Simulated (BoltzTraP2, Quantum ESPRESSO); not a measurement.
# Strain and the band edges of SnO2 (invented, CdI2 type), part 2 of 3

Aim: how do the band edges of SnO2 (invented, CdI2 type) move and split under small strains? The cell was relaxed beforehand at this level; its volume lies 27.4 % under that of the starting entry.

Quantum ESPRESSO 7.5; DFT LDA, scalar-relativistic, plane waves, PseudoDojo norm-conserving pseudopotentials.

So far. Step 2 (Ground state): At this level the gap is 1.87 eV on the k-mesh of the self-consistent run, which can miss the band edges. Step 3 (Curvature at the band edges): The refined gap is 1.858 eV, 8 meV under the value on the ground-state mesh, which misses an extremum.

## 9. Strained cell: along x, +1 %

The input, bands.in:

```
 &control
  verbosity = 'high'
    calculation='bands',
    prefix='x',
    outdir='./tmp',
    pseudo_dir='./pseudo',
 /
 &system
  nbnd = 19
    ibrav=0,
    nat=3,
    ntyp=2,
    ecutwfc=84.0,
    occupations='fixed',
 /
 &electrons
  diago_full_acc = .true.
  diago_thr_init = 1.0d-9
    conv_thr=1.0d-10,
    mixing_beta=0.7,
    electron_maxstep=100,
 /
 ATOMIC_SPECIES
 Sn    118.7100  Sn.upf
 O      15.9990  O.upf
CELL_PARAMETERS angstrom
     3.212786475    0.000000000    0.000000000
    -1.606393238    2.754806638    0.000000000
     0.000000000    0.000000000    4.451571039
ATOMIC_POSITIONS crystal
 Sn     0.000000000   0.000000000   0.000000000
 O      0.333442454   0.666884910   0.220207333
 O      0.666557546   0.333115090   0.779792667
K_POINTS crystal
 7
   0.000000000  0.000000000  0.000000000 1
  -0.174642011  0.102477939 -0.002013803 1
  -0.072164072 -0.102477939 -0.002013803 1
  -0.174642011  0.072164072  0.002013803 1
  -0.072164072  0.174642011  0.002013803 1
  -0.102477939 -0.072164072  0.002013803 1
   0.102477939 -0.174642011  0.002013803 1
```

On the command line:

```sh
$ OMP_NUM_THREADS=1 mpirun -n 4 pw.x -nk 4 -in bands.in > bands.out
```

The log of the run:

```text
[banner, memory and clock lines left out]
Program PWSCF v.7.5

     Atomic positions and unit cell read from directory:
     ./tmp/x.save/

     Message from routine setup:
     using ibrav=0 with symmetry is DISCOURAGED, use correct ibrav instead

     G-vector sticks info

     bravais-lattice index     =            0
     lattice parameter (alat)  =       6.0713  a.u.
     unit-cell volume          =     265.8783 (a.u.)^3
     number of atoms/cell      =            3
     number of atomic types    =            2
     number of electrons       =        26.00
[...]
19.1507  19.9932  22.2153

          k =-0.0722-0.1616-0.0015 (  3449 PWs)   bands (ev):

[...]
19.0563  20.0051  22.2118

          k =-0.1746-0.0177 0.0015 (  3431 PWs)   bands (ev):

[...]
19.1507  19.9932  22.2153

     [... levels at further points cut ...]
          k = 0.1025-0.1439 0.0015 (  3441 PWs)   bands (ev):

   -12.5610 -12.4823 -12.2996 -12.1424 -12.0954 -10.4481  -8.1167   3.1479
     4.8867   5.1019   6.2504   6.4718   7.4871  10.5752  14.1120  17.1678
    19.0870  20.0023  22.2066

     XML data file, pseudopotentials, collected wavefunctions
```

It took 1.8 s on 4 MPI ranks of Arm Neoverse V1, shared host; peak memory 0.18 GiB; 6.8 s of CPU time.

From the highest filled level of the list; bands 1 to 13 are filled. Levels at the listed points:

```
     k1       k2      k3  band 11 (eV)  band 12 (eV)  band 13 (eV)  band 14 (eV)  band 15 (eV)  band 16 (eV)
      0        0       0        -1.137        -1.101       -0.0729         1.771         5.747         11.03
-0.1746   0.1025  -0.002         -1.22        -1.006        -0.003         3.079         6.631         9.659
-0.0722  -0.1025  -0.002        -1.227        -1.032             0          3.09          6.62         9.697
-0.1746   0.0722   0.002         -1.22        -1.006        -0.003         3.079         6.631         9.659
-0.0722   0.1746   0.002        -1.227        -1.032             0          3.09          6.62         9.697
-0.1025  -0.0722   0.002        -1.238        -1.016        -0.001         3.087         6.624          9.68
 0.1025  -0.1746   0.002        -1.238        -1.016        -0.001         3.087         6.624          9.68
```

## 10. Ground state of the strained cell: along x, -1 %

The opposite sign, so that central differences cancel the even orders.

The cell differs from the one that the last finished run ended in (a 3.213 → 3.149 Å, b 3.189 → 3.173 Å, γ 120.2 → 119.8°).

The input, relax.in:

```
 &control
    calculation='relax',
    prefix='x',
    outdir='./tmp',
    pseudo_dir='./pseudo',
    tprnfor=.true.,
    tstress=.true.,
    forc_conv_thr=2.0d-05,
    etot_conv_thr=1.0d-07,
    nstep=40,
 /
 &system
    ibrav=0,
    nat=3,
    ntyp=2,
    ecutwfc=84.0,
    occupations='fixed',
    nbnd=15,
 /
 &electrons
    conv_thr=1.0d-10,
    mixing_beta=0.7,
    electron_maxstep=100,
 /
 &ions
 /
ATOMIC_SPECIES
 Sn    118.7100  Sn.upf
 O      15.9990  O.upf
CELL_PARAMETERS angstrom
     3.149166941    0.000000000    0.000000000
    -1.574583470    2.754806638    0.000000000
     0.000000000    0.000000000    4.451571039
ATOMIC_POSITIONS crystal
 Sn     0.000000000   0.000000000   0.000000000
 O      0.333333333   0.666666667   0.221832380
 O      0.666666667   0.333333333   0.778167620
K_POINTS automatic
 9 9 4 0 0 0
```

On the command line:

```sh
$ OMP_NUM_THREADS=1 mpirun -n 4 pw.x -nk 4 -in relax.in > relax.out
```

The log of the run:

```text
[banner, memory and clock lines left out]
Program PWSCF v.7.5

     Message from routine setup:
     using ibrav=0 with symmetry is DISCOURAGED, use correct ibrav instead

     G-vector sticks info

     bravais-lattice index     =            0
     lattice parameter (alat)  =       5.9511  a.u.
     unit-cell volume          =     260.6134 (a.u.)^3
     number of atoms/cell      =            3
     number of atomic types    =            2
     number of electrons       =        26.00
[...]
bfgs converged in   5 scf cycles and   4 bfgs steps
     (criteria: energy <  1.0E-07 Ry, force <  2.0E-05 Ry/Bohr)

     End of BFGS Geometry Optimization

     Final energy             =    -223.1965469569 Ry

     File ./tmp/x.bfgs deleted, as requested
Begin final coordinates

ATOMIC_POSITIONS (crystal)
[...]
O                0.3331518637        0.6663037285        0.2234881325
O                0.6668481363        0.3336962715        0.7765118675
End final coordinates

     XML data file, charge density, pseudopotentials, collected wavefunctions
[key lines of the parts left out:]
!    total energy              =    -223.19654696 Ry
convergence has been achieved in   3 iterations
```

It took 65 s on 4 MPI ranks; peak memory 0.18 GiB.

Step by step:

```
step  energy less that of the first step (eV)  largest force (eV/Å)
   1                                   0.0000                0.1116
   2                                  -0.0004                0.0771
   3                                  -0.0007                0.0392
   4                                  -0.0008                0.0006
   5                                  -0.0008                0.0004
```

Final coordinates:

```
CELL_PARAMETERS angstrom
3.14917 0.00000 0.00000
-1.57458 2.75481 0.00000
0.00000 0.00000 4.45157
ATOMIC_POSITIONS crystal
Sn 0.00000 0.00000 0.00000
O 0.33315 0.66630 0.22349
O 0.66685 0.33370 0.77651
```

The relaxation ends 0.3 meV an atom lower, with a largest force of 4.0e-4 eV/Å.

## 11. Strained cell: along x, -1 %

Edit bands.in of step 9 so:

```diff
@@ -26,4 +26,4 @@
 CELL_PARAMETERS angstrom
-     3.212786475    0.000000000    0.000000000
-    -1.606393238    2.754806638    0.000000000
+     3.149166941    0.000000000    0.000000000
+    -1.574583470    2.754806638    0.000000000
      0.000000000    0.000000000    4.451571039
@@ -31,4 +31,4 @@
  Sn     0.000000000   0.000000000   0.000000000
- O      0.333442454   0.666884910   0.220207333
- O      0.666557546   0.333115090   0.779792667
+ O      0.333151864   0.666303728   0.223488132
+ O      0.666848136   0.333696272   0.776511868
 K_POINTS crystal
```

On the command line:

```sh
$ OMP_NUM_THREADS=1 mpirun -n 4 pw.x -nk 4 -in bands.in > bands.out
```

The log of the run:

```text
[banner, memory and clock lines left out]
Program PWSCF v.7.5

     Atomic positions and unit cell read from directory:
     ./tmp/x.save/

     Message from routine setup:
     using ibrav=0 with symmetry is DISCOURAGED, use correct ibrav instead

     G-vector sticks info

     bravais-lattice index     =            0
     lattice parameter (alat)  =       5.9511  a.u.
     unit-cell volume          =     260.6134 (a.u.)^3
     number of atoms/cell      =            3
     number of atomic types    =            2
     number of electrons       =        26.00
[...]
19.5386  20.4238  22.6145

          k =-0.0722-0.1584-0.0014 (  3380 PWs)   bands (ev):

[...]
19.6283  20.4143  22.6189

          k =-0.1746-0.0173 0.0014 (  3388 PWs)   bands (ev):

[...]
19.5386  20.4238  22.6145

     [... levels at further points cut ...]
          k = 0.1025-0.1411 0.0014 (  3381 PWs)   bands (ev):

   -12.2873 -12.2356 -12.0130 -11.8538 -11.8025 -10.2664  -7.9094   3.3359
     5.1624   5.3712   6.5570   6.7595   7.7462  11.0051  14.5052  17.6279
    19.5970  20.4166  22.6245

     XML data file, pseudopotentials, collected wavefunctions
```

Wall time 1.8 s (4 MPI ranks); peak memory 0.18 GiB.

From the highest filled level of the list; bands 1 to 13 are filled. Levels at the listed points:

| k1 | k2 | k3 | band 11 (eV) | band 12 (eV) | band 13 (eV) | band 14 (eV) | band 15 (eV) | band 16 (eV) |
| --- | --- | --- | --- | --- | --- | --- | --- | --- |
| 0 | 0 | 0 | -1.076 | -1.038 | -0.058 | 1.942 | 5.828 | 11.28 |
| -0.1746 | 0.1025 | -0.002 | -1.211 | -0.998 | 0 | 3.265 | 6.75 | 9.897 |
| -0.0722 | -0.1025 | -0.002 | -1.205 | -0.9694 | -0.0029 | 3.255 | 6.762 | 9.863 |
| -0.1746 | 0.0722 | 0.002 | -1.211 | -0.998 | 0 | 3.265 | 6.75 | 9.897 |
| -0.0722 | 0.1746 | 0.002 | -1.205 | -0.9694 | -0.0029 | 3.255 | 6.762 | 9.863 |
| -0.1025 | -0.0722 | 0.002 | -1.191 | -0.9884 | -0.0018 | 3.257 | 6.757 | 9.88 |
| 0.1025 | -0.1746 | 0.002 | -1.191 | -0.9884 | -0.0018 | 3.257 | 6.757 | 9.88 |

## 12. Ground state of the strained cell: along z, +1 %

A stretch along z gives the potentials and stresses for that axis.

The cell differs from the one that the last finished run ended in (a 3.149 → 3.181 Å, b 3.173 → 3.181 Å, c 4.452 → 4.496 Å, γ 119.8 → 120.0°).

Edit relax.in of step 10 so:

```diff
@@ -30,5 +30,5 @@
 CELL_PARAMETERS angstrom
-     3.149166941    0.000000000    0.000000000
-    -1.574583470    2.754806638    0.000000000
-     0.000000000    0.000000000    4.451571039
+     3.180976708    0.000000000    0.000000000
+    -1.590488354    2.754806638    0.000000000
+     0.000000000    0.000000000    4.496086749
 ATOMIC_POSITIONS crystal
```

On the command line:

```sh
$ OMP_NUM_THREADS=1 mpirun -n 4 pw.x -nk 4 -in relax.in > relax.out
```

The log of the run:

```text
[banner, memory and clock lines left out]
Program PWSCF v.7.5

     Message from routine setup:
     using ibrav=0 with symmetry is DISCOURAGED, use correct ibrav instead

     G-vector sticks info

     bravais-lattice index     =            0
     lattice parameter (alat)  =       6.0112  a.u.
     unit-cell volume          =     265.8783 (a.u.)^3
     number of atoms/cell      =            3
     number of atomic types    =            2
     number of electrons       =        26.00
[...]
bfgs converged in   5 scf cycles and   4 bfgs steps
     (criteria: energy <  1.0E-07 Ry, force <  2.0E-05 Ry/Bohr)

     End of BFGS Geometry Optimization

     Final energy             =    -223.1968121593 Ry

     File ./tmp/x.bfgs deleted, as requested
Begin final coordinates

ATOMIC_POSITIONS (crystal)
[...]
O                0.3333333330        0.6666666670        0.2197702654
O                0.6666666670        0.3333333330        0.7802297346
End final coordinates

     XML data file, charge density, pseudopotentials, collected wavefunctions
[key lines of the parts left out:]
!    total energy              =    -223.19681216 Ry
convergence has been achieved in   3 iterations
```

Run time: 32 s. Hardware: 4 MPI ranks; peak memory 0.18 GiB.

The relaxation ends 0.4 meV an atom lower, with a largest force of 1.7e-4 eV/Å.

## 13. Strained cell: along z, +1 %

Edit bands.in of step 11 so:

```diff
@@ -26,9 +26,9 @@
 CELL_PARAMETERS angstrom
-     3.149166941    0.000000000    0.000000000
-    -1.574583470    2.754806638    0.000000000
-     0.000000000    0.000000000    4.451571039
+     3.180976708    0.000000000    0.000000000
+    -1.590488354    2.754806638    0.000000000
+     0.000000000    0.000000000    4.496086749
 ATOMIC_POSITIONS crystal
  Sn     0.000000000   0.000000000   0.000000000
- O      0.333151864   0.666303728   0.223488132
- O      0.666848136   0.333696272   0.776511868
+ O      0.333333333   0.666666667   0.219770265
+ O      0.666666667   0.333333333   0.780229735
 K_POINTS crystal
```

On the command line:

```sh
$ OMP_NUM_THREADS=1 mpirun -n 4 pw.x -nk 4 -in bands.in > bands.out
```

The log of the run:

```text
[banner, memory and clock lines left out]
Program PWSCF v.7.5

     Atomic positions and unit cell read from directory:
     ./tmp/x.save/

     Message from routine setup:
     using ibrav=0 with symmetry is DISCOURAGED, use correct ibrav instead

     G-vector sticks info

     bravais-lattice index     =            0
     lattice parameter (alat)  =       6.0112  a.u.
     unit-cell volume          =     265.8783 (a.u.)^3
     number of atoms/cell      =            3
     number of atomic types    =            2
     number of electrons       =        26.00
[...]
19.1759  19.9343  22.2279

          k =-0.0722-0.1600-0.0014 (  3465 PWs)   bands (ev):

[...]
19.1759  19.9343  22.2279

          k =-0.1746-0.0175 0.0014 (  3465 PWs)   bands (ev):

[...]
19.1759  19.9343  22.2279

     [... levels at further points cut ...]
          k = 0.1025-0.1425 0.0014 (  3465 PWs)   bands (ev):

   -12.5825 -12.5178 -12.3162 -12.1584 -12.1091 -10.5059  -8.1828   3.0884
     4.8832   5.0807   6.2413   6.4566   7.4295  10.6347  14.1408  17.2102
    19.1759  19.9343  22.2279

     XML data file, pseudopotentials, collected wavefunctions
```

The job ended after 1.8 s (4 MPI ranks; peak memory 0.18 GiB).

From the highest filled level of the list; bands 1 to 13 are filled. Levels at the listed points:

```
     k1       k2      k3  band 11 (eV)  band 12 (eV)  band 13 (eV)  band 14 (eV)  band 15 (eV)  band 16 (eV)
      0        0       0        -1.052        -1.052       -0.0776           1.9         5.813         11.26
-0.1746   0.1025  -0.002        -1.188       -0.9729             0         3.205         6.711         9.781
-0.0722  -0.1025  -0.002        -1.188       -0.9729             0         3.205         6.711         9.781
-0.1746   0.0722   0.002        -1.188       -0.9729             0         3.205         6.711         9.781
-0.0722   0.1746   0.002        -1.188       -0.9729             0         3.205         6.711         9.781
-0.1025  -0.0722   0.002        -1.188       -0.9729             0         3.205         6.711         9.781
 0.1025  -0.1746   0.002        -1.188       -0.9729             0         3.205         6.711         9.781
```

## 14. Ground state of the strained cell: along z, -1 %

The opposite sign, so that central differences cancel the even orders.

The cell differs from the one that the last finished run ended in (c 4.496 → 4.407 Å).

Edit relax.in of step 12 so:

```diff
@@ -32,3 +32,3 @@
     -1.590488354    2.754806638    0.000000000
-     0.000000000    0.000000000    4.496086749
+     0.000000000    0.000000000    4.407055329
 ATOMIC_POSITIONS crystal
```

On the command line:

```sh
$ OMP_NUM_THREADS=1 mpirun -n 4 pw.x -nk 4 -in relax.in > relax.out
```

The log of the run:

```text
[banner, memory and clock lines left out]
Program PWSCF v.7.5

     Message from routine setup:
     using ibrav=0 with symmetry is DISCOURAGED, use correct ibrav instead

     G-vector sticks info

     bravais-lattice index     =            0
     lattice parameter (alat)  =       6.0112  a.u.
     unit-cell volume          =     260.6134 (a.u.)^3
     number of atoms/cell      =            3
     number of atomic types    =            2
     number of electrons       =        26.00
[...]
bfgs converged in   5 scf cycles and   4 bfgs steps
     (criteria: energy <  1.0E-07 Ry, force <  2.0E-05 Ry/Bohr)

     End of BFGS Geometry Optimization

     Final energy             =    -223.1968082194 Ry

     File ./tmp/x.bfgs deleted, as requested
Begin final coordinates

ATOMIC_POSITIONS (crystal)
[...]
O                0.3333333330        0.6666666670        0.2239044984
O                0.6666666670        0.3333333330        0.7760955016
End final coordinates

     XML data file, charge density, pseudopotentials, collected wavefunctions
[key lines of the parts left out:]
!    total energy              =    -223.19680822 Ry
convergence has been achieved in   3 iterations
```

The job ended after 31 s (4 MPI ranks; peak memory 0.18 GiB).

The relaxation ends 0.4 meV an atom lower, with a largest force of 8.2e-5 eV/Å.

[end of part 2 of 3]

[Launcher and loader lines and one remark on files are left out of these logs.]

[Logs are printed without paths, hosts, clocks, repeated set-up lines and the standing remarks that a program may print on its own settings, such as how far it seeks lower states.]

[Hosts, paths, dates, database ids (printed as entryN), source tags and the programs' standing remarks are cut or masked in the printed files.]
